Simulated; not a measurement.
# MgBiS3 (built on the sites of a database entry of BaBiO3): a soft mode frozen in

Wanted: the energy along a soft mode of MgBiS3 (built on the sites of a database entry of BaBiO3) and the structure at the end.

Calculated with an electronic-structure code; DFT RPBE, scalar-relativistic, plane waves, PAW.

The structure was built from a prototype and need not be the compound's stable phase.

## 1. Set-up

The structure is cubic, space group Pm-3m (No. 221). Conventional cell: a = 5.224 Å, b = 5.224 Å, c = 5.224 Å, α = 90.00°, β = 90.00°, γ = 90.00°. Nearest to Mg lie 12 S at 3.69 Å. Bi has 6 S at 2.61 Å nearest. Nearest to S lie 2 Bi at 2.61 Å. Farther neighbours and most contacts between anions are not listed.

Coordinates:

```cif
data_structure
_symmetry_space_group_name_H-M 'P 1'
_symmetry_Int_Tables_number 1
_cell_length_a 5.2243
_cell_length_b 5.2243
_cell_length_c 5.2243
_cell_angle_alpha 90.000
_cell_angle_beta 90.000
_cell_angle_gamma 90.000
_cell_volume 142.58
loop_
_atom_site_label
_atom_site_type_symbol
_atom_site_fract_x
_atom_site_fract_y
_atom_site_fract_z
_atom_site_occupancy
Mg1 Mg 0.50000 0.50000 0.50000 1
Bi2 Bi 0.00000 0.00000 0.00000 1
S3 S 0.00000 0.50000 0.00000 1
S4 S 0.50000 0.00000 0.00000 1
S5 S 0.00000 0.00000 0.50000 1
```

## 2. Response at finite wavevector

The cell comes from relaxations at this level that are not shown. Stability and thermal properties need the whole zone. Linear response on a 2×2×2 q mesh gives force constants as far as a supercell of that size would.

File input.yaml:

```yaml
crystal:
  lattice:
    - [5.2242540258, 0.0, 0.0]
    - [0.0, 5.2242540258, 0.0]
    - [0.0, 0.0, 5.2242540258]
  atoms:
    - { symbol: Mg, position: [0.5, 0.5, 0.5] }
    - { symbol: Bi, position: [0.0, 0.0, 0.0] }
    - { symbol: S, position: [0.0, 0.5, 0.0] }
    - { symbol: S, position: [0.5, 0.0, 0.0] }
    - { symbol: S, position: [0.0, 0.0, 0.5] }
kpoints:
  mp_grid: { grid: [8, 8, 8] }
hamiltonian:
  xc: rpbe
scf:
  occupations: { method: methfessel_paxton, width: 0.2 }
output:
  eigenvalues: true
phonons:
  method: dfpt
  qmesh: [2, 2, 2]
  temperatures: { t_max: 1000, t_step: 50 }
  qpath:
    path:
      - [[0.0, 0.0, 0.0], [0.0, 0.5, 0.0], [0.5, 0.5, 0.0], [0.0, 0.0, 0.0], [0.5, 0.5, 0.5], [0.0, 0.5, 0.0]]
      - [[0.5, 0.5, 0.5], [0.5, 0.5, 0.0]]
    npoints: 10
```

On the command line:

```sh
$ dft run input.yaml --threads 8 --pin off --max-ram 14336MiB --backend cpu --events-out ev --progress --plain --runs-dir out
```

Numbers of over 12 decimals in the logs are rounded to 6 here.

Log:

```text
Engine: dft, x86_64-unknown-linux-gnu
Pseudopotentials: kind: paw
Pseudopotential: Mg, paw, valence charge 10, recommended cutoff 420 eV (normal), Mg.paw
Pseudopotential: Bi, paw, valence charge 15, recommended cutoff 420 eV (normal), Bi.paw
Pseudopotential: S, paw, valence charge 6, recommended cutoff 420 eV (normal), S.paw
Functional definition: RPBE
  parameter kappa = 0.804
  parameter beta = 0.066725
  exchange = rpbe_x(kappa = kappa, mu = beta*pi^2/3)
  correlation = pbe_c(beta = beta)
Crystal: 5 atoms, lattice volume = 142.585 Å³
Basis set: ecut = 420 eV, 2801 PW (Γ), exchange–correlation on 72×72×72 points (8 copies of the dense FFT grid, shifted against one another)
Bands: 27, of which v1, the nominal top of the filled ones, is band 22 counted from 1 (21 counted from 0)
Symmetry: 48 space group operations
k-points: 35 of 512
Non-local potential: Mg, projectors of the file, l = 0: 3, l = 1: 2, l = 2: 1
Non-local potential: Bi, projectors of the file, l = 0: 2, l = 1: 2, l = 2: 2, l = 3: 2
Non-local potential: S, projectors of the file, l = 0: 2, l = 1: 2, l = 2: 2
PAW form: soft (Blöchl's): semilocal exchange-correlation on the pseudo side does not see the compensation charge
PAW frozen core: Mg, regenerated for the run's functional, and the local potential with it (the file was generated under x = pbe(κ = 0.804, μ = 0.219515), c = pbe(β = 0.066725))
PAW frozen core: Bi, regenerated for the run's functional, and the local potential with it (the file was generated under x = pbe(κ = 0.804, μ = 0.219515), c = pbe(β = 0.066725))
PAW frozen core: S, regenerated for the run's functional, and the local potential with it (the file was generated under x = pbe(κ = 0.804, μ = 0.219515), c = pbe(β = 0.066725))
PAW one-centre angular grid: Mg, 110 points (default); XC on 64 Gauss nodes
PAW one-centre angular grid: Bi, 590 points (default); XC on 64 Gauss nodes
PAW one-centre angular grid: S, 110 points (default); XC on 64 Gauss nodes
Initial density: superposition of atomic densities (neutral atoms: chi_scale 0, normalization atom), corrected by the library's trained network
Initial wavefunctions: pseudopotential atomic-orbital guess
Functional: x = rpbe, c = pbe(β = 0.066725)
SCF iter   1: F=—  HF=-17054.264198 eV  |F-HF|=—  |Δ(HF+E_count)|=         —  Δρ=3.57e-3  dr2=6.80e-2  ethr=1.77e-3  ⟨swp⟩=6.4  Hψ=4465  notcnv=0
preconditioner: auto → Kerker (q_TF=auto, 2.234 Å⁻¹)  [metal: Δε(μ)=0.018 eV  Ē_g=8.273 eV  σ=0.200 eV  W_gap=0.07  n_scr=26 (ndim 8)  ℏωp=15.5 eV  f_vac=0.006  D(μ)=3.83/eV (n_scr^D=26)]
SCF iter   2: F=—  HF=-17054.255197 eV  |F-HF|=—  |Δ(HF+E_count)|=   9.00e-3  S|Δr|=    0.00e0  Δρ=2.49e-3  dr2=3.62e-2  ethr=1.58e-4  ⟨swp⟩=1.0  Hψ=1225  notcnv=0  defer=4
SCF iter   3: F=—  HF=-17054.247191 eV  |F-HF|=—  |Δ(HF+E_count)|=   8.01e-3  S|Δr|=    0.00e0  Δρ=6.61e-4  dr2=1.88e-3  ethr=8.41e-5  ⟨swp⟩=2.0  Hψ=1098  notcnv=0  defer=4
SCF iter   4: F=—  HF=-17054.246718 eV  |F-HF|=—  |Δ(HF+E_count)|=   4.74e-4  S|Δr|=    0.00e0  Δρ=2.70e-4  dr2=1.60e-4  ethr=4.38e-6  ⟨swp⟩=2.2  Hψ=1595  notcnv=0  defer=4
SCF iter   5: F=—  HF=-17054.246693 eV  |F-HF|=—  |Δ(HF+E_count)|=   2.43e-5  S|Δr|=    0.00e0  Δρ=7.05e-5  dr2=1.07e-5  ethr=3.71e-7  ⟨swp⟩=2.2  Hψ=1560  notcnv=0  defer=4
SCF iter   6: F=—  HF=-17054.246687 eV  |F-HF|=—  |Δ(HF+E_count)|=   6.16e-6  S|Δr|=    0.00e0  Δρ=2.98e-5  dr2=2.77e-6  ethr=2.50e-8  ⟨swp⟩=2.6  Hψ=1759  notcnv=0  defer=4
SCF iter   7: F=—  HF=-17054.246703 eV  |F-HF|=—  |Δ(HF+E_count)|=   1.61e-5  S|Δr|=    0.00e0  Δρ=7.72e-6  dr2=2.08e-7  ethr=6.43e-9  ⟨swp⟩=2.4  Hψ=1417  notcnv=0  defer=10
SCF iter   8: F=—  HF=-17054.246703 eV  |F-HF|=—  |Δ(HF+E_count)|=   1.85e-7  S|Δr|=    0.00e0  Δρ=2.80e-6  dr2=2.50e-8  ethr=4.83e-10  ⟨swp⟩=2.0  Hψ=1355  notcnv=0  defer=10
SCF iter   9: F=—  HF=-17054.246703 eV  |F-HF|=—  |Δ(HF+E_count)|=   2.64e-8  S|Δr|=    0.00e0  Δρ=8.73e-7  dr2=3.94e-9  ethr=5.82e-11  ⟨swp⟩=2.1  Hψ=1273  notcnv=0  defer=10
SCF iter  10: F=—  HF=-17054.246703 eV  |F-HF|=—  |Δ(HF+E_count)|=   1.63e-9  S|Δr|=    0.00e0  Δρ=2.82e-7  dr2=2.00e-10  ethr=9.17e-12  ⟨swp⟩=2.0  Hψ=1164  notcnv=0  defer=10
SCF iter  11: F=-17054.246703 eV  HF=-17054.246703 eV  |F-HF|=7.28e-12  |Δ(HF+E_count)|=  4.22e-10  S|Δr|=    0.00e0  Δρ=6.24e-8  dr2=9.32e-12  ethr=1.00e-12  ⟨swp⟩=9.5  Hψ=5705  notcnv=0
SCF 1 converged in 11 iterations: F = -17054.246703 eV  dr2 = 9.32e-12
  greatest PAW one-centre occupation: 1.000 electrons in one spin orbital (limit 2), on the Mg atom at site 0 (counted from 0), in its partial waves of l = 0
phonons: the bands overlap, so this run is a metal and interpolates without the dipole-dipole term. If the crystal is really an insulator or semiconductor, its LO-TO splitting is missing
NSCF: frozen V_eff on 35 k-points
NSCF: frozen V_eff on 125 k-points
DFPT response loops at q = (0, 0, 0) (fractional): preconditioner auto → Kerker (q_TF=auto, 2.234 Å⁻¹) (partly filled bands, converged f_vac=0.003); β = 1.00, the filter's whole step (`scf.mixing.beta` (0.50) is not read by the response loops under this deck's `scf.mixing.preconditioner`; to damp them name `kerker` or `kerker_dos`, under which they read `scf.mixing.beta`, and type it under 1.00, their step now; both keys bind the ground state too); Broyden in place of MSR1
NSCF: frozen V_eff on 250 k-points
DFPT response loops at q = (0, 0, -0.5) (fractional): mixed as the last ones told, above
NSCF: frozen V_eff on 250 k-points
DFPT response loops at q = (0, -0.5, -0.5) (fractional): mixed as the last ones told, above
NSCF: frozen V_eff on 250 k-points
DFPT response loops at q = (-0.5, -0.5, -0.5) (fractional): mixed as the last ones told, above
SCF converged after 11 iterations
Stability not checked: this state was not tested for a lower state beside it, because cold or Methfessel-Paxton smearing, or corrected tetrahedra, fill the levels in a way that the test cannot read (fill_not_monotonic; see scf.lower_state_search)
Free energy (F): -17054.246703 eV
Harris-Foulkes:  -17054.246703 eV  (|F-HF|=7.28e-12)
Internal energy: -17054.237570 eV  (E = F + TS)
E sigma→0 (E₀):  -17054.244420 eV
Entropy (-TS):   -0.009133 eV (-1.827 meV/atom)
Fermi energy:    4.631095 eV
--- Per-component energies (eV) ---
  E_band       = -578.438482
  E_kinetic    = 691.296880
  E_local      = -4107.198559  (includes V_loc(G=0)·N_el)
  E_nonlocal   = 743.953650
  E_hartree    = 1432.661360
  E_xc         = -468.279930
  E_vxc        = -437.808162  (∫ρ·V_xc dr)
  E_paw        = -12788.097897  (= ΣΔE_a)
  E_vpaw       = -334.004559  (= ΣTr[D̂ρ^β])
  E_aug_tail   = -0.000426  (compensation charges beyond the density's cutoff)
  E_ewald      = -2558.495293
  E_core_change = -0.077355  (= ΣΔE_core)
  E_smearing   = -0.009133  (= −TS)
  E_closure    = -0.000000  (closes the sum)
  Σ components = -17054.246703   (vs F -17054.246703, Δ=0.00e0)
--- Band table (eV; the first three rows and the last of 35) ---
  k-point 0: bands = [... 18 lower, 3.7167, 3.8471, 3.8471, 3.8471, 4.3013, 10.3506, 10.3506, 10.4770, ... 1 higher]
  k-point 1: bands = [... 18 lower, 3.6744, 3.7968, 3.8206, 3.8206, 4.7603, 9.7230, 10.0644, 10.0644, ... 1 higher]
  k-point 2: bands = [... 18 lower, 3.5141, 3.6815, 3.8177, 3.8177, 5.4357, 8.8637, 9.7686, 9.7686, ... 1 higher]
  k-point 34: bands = [... 18 lower, 4.3775, 4.7918, 4.7918, 4.7918, 6.3789, 6.3789, 6.3789, 6.9061, ... 1 higher]
--- Phonons (Γ-DFPT): 4 representative perturbations + reference (Σ response iterations 12) ---
  ASR residual: 3.257e-5 → 0.000e0 eV/Å²; symmetrization residual: 4.395e-6 eV/Å²
  ASR residual per site (eV/Å²): 2.03e-5 8.40e-7 3.26e-5 3.26e-5 3.26e-5
  Γ frequencies (cm⁻¹): -192.88 -192.88 -192.88 -178.11 -178.11 -178.11 0.00 0.00 0.00 26.49 26.49 26.49 265.80 265.80 265.80
--- Phonons (arbitrary-q DFPT): 4 irreducible q on the 2×2×2 mesh ---
  q = [0.0000, 0.0000, 0.0000] (star 1, of the zone-centre solve; hermiticity 1.17e-6, symmetrization 4.34e-12): -192.88 -192.88 -192.88 -178.11 -178.11 -178.11 0.00 0.00 0.00 26.49 26.49 26.49 265.80 265.80 265.80
  q = [0.0000, 0.0000, -0.5000] (star 3, 9 solved perturbations in 975 linear systems a pass and spin channel, the states on 125 of 512 k-point pairs; hermiticity 5.70e-7, symmetrization 3.78e-8): -183.09 -183.09 -172.37 -127.75 -127.75 -121.72 -105.71 -57.79 -57.79 32.39 32.39 116.66 270.96 270.96 332.58
  q = [0.0000, -0.5000, -0.5000] (star 3, 9 solved perturbations in 975 linear systems a pass and spin channel, the states on 125 of 512 k-point pairs; hermiticity 1.22e-6, symmetrization 2.34e-8): -186.60 -186.60 -171.69 -140.56 -119.41 -119.41 -40.26 4.74 4.74 43.82 123.17 123.17 277.60 320.83 335.97
  q = [-0.5000, -0.5000, -0.5000] (star 1, 4 solved perturbations in 350 linear systems a pass and spin channel, the states on 125 of 512 k-point pairs; hermiticity 9.96e-7, symmetrization 8.62e-8): -191.55 -191.55 -191.55 -172.99 -172.99 -172.99 106.89 106.89 106.89 125.64 125.64 125.64 320.11 320.11 341.03
  sum rule: each row above includes the acoustic sum rule's correction from the zone centre's row sums; it moved no ω² by more than (0.53 cm⁻¹)²
  mesh force constants: q→R imaginary residual 5.23e-18; ASR residual 3.257e-5 → 0.000e0 eV/Å²; symmetrization residual 1.421e-14 eV/Å²
  interpolated dispersion: 62 rows × 15 modes
  density of states and harmonic sums: on the 12×12×12 q-mesh, interpolated from the force constants of a 2×2×2 supercell (no non-analytic term)
  largest difference from the sums on the solved wave vectors: F 1.01e-1 eV, S 1.43e-4 and C_V 2.47e-5 eV/K
  zero-point energy: 0.076269 eV/cell   skipped modes (ω ≤ 0): 634, of them read as no rigid motion or as one in doubt: 631 (7.587e0 modes/cell left out, lowest -192.88 cm⁻¹)   left out of the sums: 5.06e-1 of the cell's modes: C_V's classical limit lies that fraction below 3 k_B per atom; for a crystal, a wire or a layer, F and S can be off by more, and a phonons.interpolated_qmesh denser along its periods is the remedy for the sampling
```

Wall time 86 s (8 threads of Intel Xeon Platinum 8488C (Sapphire Rapids), shared host); peak memory 1.6 GiB.

Numbers from this step:

* volume per atom: 28.52 Å³
* gap on the k-mesh: 0 eV
* sum-rule residual before enforcement: 3.26e-5 eV/Å²
* lowest frequency on the path: -192.9 cm⁻¹
* point group: m-3m
* highest frequency on the path or at a solved wavevector: 341.0 cm⁻¹
* highest optical mode at the zone centre (no LO-TO term): 265.8 cm⁻¹
* lowest optical zone-centre mode: -192.9 cm⁻¹
* lowest mode on the q mesh (acoustic modes at Γ apart): -192.9 cm⁻¹

Frequencies (cm⁻¹) solved at each irreducible wavevector; negative means imaginary. Frequencies by wavevector, by row:

```csv
q in reciprocal lattice units,star,mode 1,mode 2,mode 3,mode 4,mode 13,mode 14,mode 15
0 0 0,1,-192.9,-192.9,-192.9,-178.1,265.8,265.8,265.8
0 0 -0.5,3,-183.1,-183.1,-172.4,-127.8,271,271,332.6
0 -0.5 -0.5,3,-186.6,-186.6,-171.7,-140.6,277.6,320.8,336
-0.5 -0.5 -0.5,1,-191.6,-191.6,-191.6,-173,320.1,320.1,341
```

Interpolated from a 2×2×2 q mesh. Phonon branches along the path, in cm⁻¹:

```csv
point,branch 1,branch 2,branch 3,branch 4,branch 12,branch 13,branch 14,branch 15
Γ,-193,-193,-193,-178,26,266,266,266
halfway,-188,-188,-175,-169,86,268,268,300
X,-183,-183,-172,-128,117,271,271,333
halfway,-188,-170,-169,-169,120,274,299,332
M,-187,-187,-172,-141,123,278,321,336
halfway,-188,-178,-172,-171,90,271,296,304
Γ,-193,-193,-193,-178,26,266,266,266
halfway,-186,-186,-169,-150,92,297,297,309
R,-192,-192,-192,-173,126,320,320,341
halfway,-185,-177,-176,-169,122,298,303,331
X,-183,-183,-172,-128,117,271,271,333
jump to R,-192,-192,-192,-173,126,320,320,341
halfway,-188,-188,-172,-172,125,301,320,336
M,-187,-187,-172,-141,123,278,321,336
```

Symmetry leaves 4 wavevectors to solve. The lowest mode among them, the acoustic zeros apart, lies at Γ and is imaginary, 192.9i cm⁻¹, so the energy falls along it.

## 3. The mode frozen in, largest atomic shift 0 Å

The mode followed lies at q = (-0.5, -0.5, -0.5) with frequency 191.5i cm⁻¹ and is 3-fold degenerate, one of the unstable modes though not the softest. At small amplitude the distorted cell has space group no. 74 by a symmetry search on the positions. The undistorted cell that holds it gives the zero of energy on the same k mesh.

System of this step: MgBiS3 (built on the sites of a database entry of BaBiO3). Symmetry: Pm-3m, No. 221, cubic system. Conventional cell: a = 5.224 Å, b = 5.224 Å, c = 5.224 Å, α = 90.00°, β = 90.00°, γ = 90.00°. Nearest to Mg lie 12 S at 3.69 Å. Nearest to Bi lie 6 S at 2.61 Å. Nearest to S lie 2 Bi at 2.61 Å. Farther neighbours and most contacts between anions are not listed.

File input.yaml:

```yaml
crystal:
  lattice:
    - [5.2242540258, 5.2242540258, 0.0]
    - [5.2242540258, 0.0, 5.2242540258]
    - [5.2242540258, 0.0, -5.2242540258]
  atoms:
    - { symbol: Mg, position: [0.5, 0.25, 0.75] }
    - { symbol: Mg, position: [0.5, 0.75, 0.25] }
    - { symbol: Bi, position: [0.0, 0.0, 0.0] }
    - { symbol: Bi, position: [0.0, 0.5, 0.5] }
    - { symbol: S, position: [0.5, 0.75, 0.75] }
    - { symbol: S, position: [0.5, 0.25, 0.25] }
    - { symbol: S, position: [0.0, 0.25, 0.25] }
    - { symbol: S, position: [0.0, 0.75, 0.75] }
    - { symbol: S, position: [0.0, 0.75, 0.25] }
    - { symbol: S, position: [0.0, 0.25, 0.75] }
kpoints:
  mp_grid: { grid: [8, 8, 8] }
hamiltonian:
  xc: rpbe
scf:
  occupations: { method: methfessel_paxton, width: 0.2 }
output:
  forces: true
  stress: true
  eigenvalues: true
```

Log:

```text
[...]
Crystal: 10 atoms, lattice volume = 285.169 Å³
Basis set: ecut = 420 eV, 5601 PW (Γ), exchange–correlation on 100×100×100 points (8 copies of the dense FFT grid, shifted against one another)
Bands: 53, of which v1, the nominal top of the filled ones, is band 43 counted from 1 (42 counted from 0)
Symmetry: 96 space group operations
[...]
k-points: 29 of 512
[...]
k-point 0: bands = [... 39 lower, 3.8488, 4.2984, 4.3739, 4.7938, 4.7938, 4.7938, 6.3837, 6.3837, ... 6 higher]
  k-point 1: bands = [... 39 lower, 3.8788, 4.5143, 4.6624, 4.6875, 4.6875, 4.7498, 5.6746, 6.7846, ... 6 higher]
  k-point 2: bands = [... 39 lower, 3.9664, 4.5208, 4.5208, 4.6293, 4.6590, 4.9834, 5.2019, 7.6342, ... 6 higher]
  k-point 28: bands = [... 39 lower, 3.6081, 4.2826, 4.2826, 4.8338, 4.8338, 5.7284, 5.7284, 7.6347, ... 6 higher]
[key lines of the parts left out:]
SCF converged after 8 iterations
Free energy (F): -34108.462704 eV
Fermi energy:    4.629351 eV
P = ⅓ Tr σ = 0.0585 GPa (0.585 kbar)
```

Run time: 2.6 s. Hardware: 8 threads; peak memory 1.2 GiB.

This step gave:

```yaml
pressure: 0.05846 GPa
energy_from_the_undistorted_cell: 0 meV/atom
```

The run ends at a pressure of 0.06 GPa.

## 4. The mode frozen in, largest atomic shift 0.6 Å

The atoms are moved along the unstable eigenvector, the largest shift by 0.6 Å, with the cell fixed.

File input.yaml:

```yaml
crystal:
  lattice:
    - [5.2242540258, 5.2242540258, 0.0]
    - [5.2242540258, 0.0, 5.2242540258]
    - [5.2242540258, 0.0, -5.2242540258]
  atoms:
    - { symbol: Mg, position: [0.4187895407, 0.3312104593, 0.8312104593] }
    - { symbol: Mg, position: [0.5812104593, 0.6687895407, 0.1687895407] }
    - { symbol: Bi, position: [0.0, 0.0, 0.0] }
    - { symbol: Bi, position: [0.0, 0.5, 0.5] }
    - { symbol: S, position: [0.5, 0.7360665815, 0.7639334185] }
    - { symbol: S, position: [0.5, 0.2639334185, 0.2360665815] }
    - { symbol: S, position: [0.0, 0.2639334185, 0.2360665815] }
    - { symbol: S, position: [0.0, 0.7360665815, 0.7639334185] }
    - { symbol: S, position: [0.027866837, 0.722133163, 0.222133163] }
    - { symbol: S, position: [-0.027866837, 0.277866837, 0.777866837] }
kpoints:
  mp_grid: { grid: [8, 8, 8] }
hamiltonian:
  xc: rpbe
scf:
  occupations: { method: methfessel_paxton, width: 0.2 }
output:
  forces: true
  stress: true
  eigenvalues: true
```

Log:

```text
[...]
Crystal: 10 atoms, lattice volume = 285.169 Å³
Basis set: ecut = 420 eV, 5601 PW (Γ), exchange–correlation on 100×100×100 points (8 copies of the dense FFT grid, shifted against one another)
Bands: 53, of which v1, the nominal top of the filled ones, is band 43 counted from 1 (42 counted from 0)
Symmetry: 8 space group operations
[...]
k-points: 95 of 512
[...]
k-point 0: bands = [... 39 lower, 3.8007, 4.6124, 4.7549, 4.8050, 4.8188, 5.1345, 6.3754, 6.4024, ... 6 higher]
  k-point 1: bands = [... 39 lower, 3.8221, 4.5116, 4.6681, 4.7663, 4.9740, 5.2379, 5.6580, 6.7836, ... 6 higher]
  k-point 2: bands = [... 39 lower, 3.9013, 4.3536, 4.5111, 4.6584, 4.7721, 5.3443, 5.6652, 7.6039, ... 6 higher]
  k-point 94: bands = [... 39 lower, 3.6212, 4.2437, 4.2437, 4.8869, 4.8869, 6.0372, 6.0372, 7.6658, ... 6 higher]
[key lines of the parts left out:]
SCF converged after 7 iterations
Free energy (F): -34109.882638 eV
Fermi energy:    4.658596 eV
P = ⅓ Tr σ = 0.5366 GPa (5.366 kbar)
```

The job ended after 7.2 s (8 threads; peak memory 1.7 GiB; 54 s of CPU time).

This step gave:

| Quantity | Value |
| --- | --- |
| pressure | 0.5366 GPa |
| energy from the undistorted cell | -142.1 meV/atom |

The energy, extrapolated to zero smearing, is -142.12 meV/atom against the undistorted cell.

The run ends at a pressure of 0.54 GPa, with forces up to 1.6 eV/Å.

## 5. Energy along the mode, all amplitudes (two of the runs are shown above)

An imaginary frequency means negative curvature, so the energy should fall and then rise again as anharmonic terms take over.

Numbers from this step:

- depth at the lowest point sampled: 142.1 meV/atom
- largest atomic shift at that point: 0.6 Å

The energy from the parent by largest atomic shift:

```csv
largest atomic shift (Å),energy from the parent (meV/atom)
0.000,0
0.040,-0.689
0.080,-2.75
0.140,-8.42
0.220,-20.7
0.320,-43.4
0.450,-83.9
0.600,-142
```

Displacement at unit largest shift by atom:

```csv
atom,x (Å),y (Å),z (Å),size
Mg1,0.707,-0.707,0.000,1.000
Mg2,-0.707,0.707,0.000,1.000
Bi3,0.000,0.000,0.000,0.000
Bi4,0.000,0.000,0.000,0.000
S5,0.000,0.000,-0.243,0.243
S6,0.000,0.000,0.243,0.243
S7,0.000,0.000,0.243,0.243
S8,0.000,0.000,-0.243,0.243
S9,-0.243,0.243,0.000,0.344
S10,0.243,-0.243,0.000,0.344
```

The lowest of the steps tried is the last one, at 0.6 Å, 142 meV/atom below the parent; the bottom of the well need not coincide with a step.

[end of part 1 of 2]

[Logs are printed without paths, hosts, clocks, repeated set-up lines and the standing remarks that a program may print on its own settings, such as how far it seeks lower states.]

[Hosts, paths, dates, database ids (printed as entryN), source tags and the programs' standing remarks are cut or masked in the printed files.]
